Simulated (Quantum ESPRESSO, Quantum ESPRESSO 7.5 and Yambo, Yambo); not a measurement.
**Quasiparticle gap of GeS (puckered monolayer (GeS type)) in Yambo**

Wanted: ground state, empty states, screening and self-energy for GeS (puckered monolayer (GeS type)).

Program: Quantum ESPRESSO 7.5 and Yambo 5.3.0. Level of theory: PBE and many-body steps on it, plane waves. Results are calculated unless marked as measured.

Report form: the programs' logs are mostly left out.

## 1. The structure

The cell holds 4 atoms: 2 Ge and 2 S. Cell: a = 4.458 Å, b = 3.664 Å, c = 14.000 Å, α = 90.0°, β = 90.0°, γ = 90.0°. Vacuum lies along c.

The structure was relaxed with PBE. The runs that relaxed it are not among those shown.

## 2. Ground state

This step: Quantum ESPRESSO 7.5; DFT, PBE, plane waves, norm-conserving pseudopotentials.

The ground-state density comes first.

pw.in reads:

```
&control
  calculation = 'scf'
  prefix = 'x'
  outdir = 'o'
  pseudo_dir = 'pseudo'
/
&system
  ibrav = 0
  nat = 4
  ntyp = 2
  ecutwfc = 116.0
  nbnd = 34
  force_symmorphic = .true.
/
&electrons
  conv_thr = 1e-10
  electron_maxstep = 80
  mixing_beta = 0.5
/
ATOMIC_SPECIES
  Ge 72.63 Ge.upf
  S 32.06 S.upf
CELL_PARAMETERS angstrom
  4.4582976740 0.0000000000 0.0000000000
  0.0000000000 3.6641674940 0.0000000000
  0.0000000000 0.0000000000 14.0000000000
ATOMIC_POSITIONS crystal
  Ge 0.1156622716 0.0000000000 0.5912361798
  S 0.4843377283 0.5000000000 0.5766555797
  Ge 0.6156622716 0.5000000000 0.4087631765
  S -0.0156622717 0.0000000000 0.4233437766
K_POINTS automatic
  8 10 1 0 0 0
```

On the command line:

```
$ OMP_NUM_THREADS=1 mpirun -n 8 pw.x -nk 8 -in pw.in > pw.out
```

The job ended after 72 s (8 MPI ranks of Arm Neoverse V2, shared host; peak memory 2.7 GiB; 9.6 min of CPU time).

Numbers from this step:

```
total energy               : -15820.6699 eV
gap                        : 1.745 eV
k of the valence top       : 0.375, 0, 0
k of the conduction bottom : 0, 0.4, 0
least direct gap           : 1.916 eV
```

The gap is indirect, with the least direct gap 0.17 eV higher.

## 3. Empty states on the mesh, 6×6×1 mesh, 92 bands

The sums over transitions need many empty states on a uniform mesh; this step solves for them.

Edit pw.in of step 2 so:

```diff
@@ -1,3 +1,3 @@
 &control
-  calculation = 'scf'
+  calculation = 'nscf'
   prefix = 'x'
@@ -11,3 +11,3 @@
   ecutwfc = 116.0
-  nbnd = 34
+  nbnd = 92
   force_symmorphic = .true.
@@ -15,5 +15,6 @@
 &electrons
-  conv_thr = 1e-10
+  conv_thr = 1e-9
   electron_maxstep = 80
-  mixing_beta = 0.5
+  diago_full_acc = .true.
+  diago_thr_init = 5e-6
 /
@@ -32,2 +33,2 @@
 K_POINTS automatic
-  8 10 1 0 0 0
+  6 6 1 0 0 0
```

On the command line:

```
$ OMP_NUM_THREADS=1 mpirun -n 8 pw.x -nk 4 -in pw.in > pw.out
```

Elapsed: 50 s, on 8 MPI ranks; peak memory 1.7 GiB; 6.6 min of CPU time.

Numbers from this step:

```
gap                                                           : 1.875 eV
k of the valence top                                          : 0, 0, 0
k of the conduction bottom                                    : 0, 0.3333, 0
least direct gap                                              : 1.916 eV
k points computed                                             : 16
lowest point of the top converged band, above the valence top : 23.79 eV
```

On this mesh the gap is 1.875 eV. The earlier step found 1.745 eV, so this mesh misses an edge.

## 4. Conversion and set-up

This step: Yambo 5.3.0; conversion and set-up on PBE, plane waves, norm-conserving pseudopotentials.

The states are converted to the many-body program's format and the q mesh is built.

On the command line:

```
$ (cd o/x.save; p2y > p2y.log; mv SAVE ../..); yambo > setup.log
```

## 5. Screening and self-energy, 6×6×1 mesh, 92 bands, screening to 88.4 eV

G0W0 replaces the xc potential by the self-energy, built once from these orbitals. Only a window of levels is corrected, while the sums run over the empty bands that the input names.

This step: G0W0 on PBE, plane waves, norm-conserving pseudopotentials.

gw1.in reads:

```
HF_and_locXC
gw0
dyson
ppa
em1d
rim_cut
rim_w
RandQpts= 3000000
RandGvec= 100 RL
CUTGeo= "slab z"
RandGvecW= 9 RL
EXXRLvcs= 116 Ry
VXCRLvcs= 464 Ry
Chimod= "HARTREE"
% BndsRnXp
 1 | 92 |
%
NGsBlkXp= 6.5 Ry
% LongDrXp
 1 | 1 | 0 |
%
% GbndRnge
 1 | 92 |
%
DysSolver= "n"
ExtendOut
PPAPntXp= 27.21138 eV
% QPkrange
 1 | 1 | 27 | 30 |
 3 | 3 | 27 | 30 |
%
```

On the command line:

```
$ OMP_NUM_THREADS=2 mpirun -n 4 yambo -F gw1.in -J gw1 -C gw1 > gw1.log
```

This step gave:

```
G0W0 gap on the points computed              : 3.181 eV
starting gap on the mesh                     : 1.875 eV
k of the valence top                         : 0, 0, 0
k of the conduction bottom                   : 0, 0, 0
least direct G0W0 gap on the computed points : 3.181 eV
Z at the valence top                         : 0.7551
Z at the conduction bottom                   : 0.7905
```

The gap on the mesh goes from 1.87 eV to 3.18 eV, a correction of +1.31 eV. The start differs from the 1.75 eV found before because the two sample other k points.

Limits: finite bands, cutoff and mesh; no spin-orbit coupling. v1 is the top filled band, c1 the lowest empty one. The levels before and after the correction (eV, zero at the valence-band top of each column):

```tsv
	conduction bottom	valence top
Kohn-Sham	1.87	0.00
G0W0	3.18	0.00
```

```tsv
	level	energy (eV)
Kohn-Sham	Γ v2	-1.423
Kohn-Sham	Γ v1	0.000
Kohn-Sham	Γ c1	1.916
Kohn-Sham	Γ c2	3.002
G0W0	Γ v2	-1.415
G0W0	Γ v1	0.000
G0W0	Γ c1	3.181
G0W0	Γ c2	4.455
```

## 6. Where the time went

Times are wall times on the hardware named with each run, good to a factor of about two.

```tsv
step	time	memory (GiB)
ground state	72 s	2.7
empty states on the mesh	50 s	1.7
```

## 7. Summary of results

```
PBE gap                              : 1.75 eV, indirect
G0W0 gap on the mesh                 : 3.18 eV
G0W0 gap over the zone (rigid shift) : 3.05 eV
GW settings                          : 6×6×1 mesh, 92 bands, screening to 88.4 eV, Godby-Needs plasmon pole
known limits                         : not at the basis limit; no spin-orbit coupling
```

What this shows: G0W0 moves the gap on the mesh from 1.87 eV to 3.18 eV (+1.31 eV), with Z of 0.76 and 0.79 at the edges. The mesh misses the band edges by 0.13 eV in all; a rigid shift gives 3.05 eV for the zone. Only 2 of the mesh's irreducible points were corrected, so a valley elsewhere could overtake. The dearest step here is «screening and self-energy». Bands and cutoff are finite, so the gap is not at the basis limit. The miss can reach some tenths of an eV and take either sign; the mesh is an error of its own. In the G0W0 run levels were corrected at 2 k points alone, so a gap called «on the mesh» is the least over those, and an edge elsewhere would be missed. A denser mesh or path gives a starting gap of 1.75 eV: the GW mesh misses a band edge, so its gaps are not the fundamental one. The many-body steps are scalar-relativistic: spin-orbit coupling is not in them.

[Paths, hosts, dates, memory and timing lines, banners, echoed tables and standing remarks are left out of the program output.]

[Logs are printed without paths, hosts, clocks, repeated set-up lines and the standing remarks that a program may print on its own settings, such as how far it seeks lower states.]

[Runs of the session that timed out or met a known fault of the program may be left out.]

[Hosts, paths, dates, database ids (printed as entryN), source tags and the programs' standing remarks are cut or masked in the printed files.]
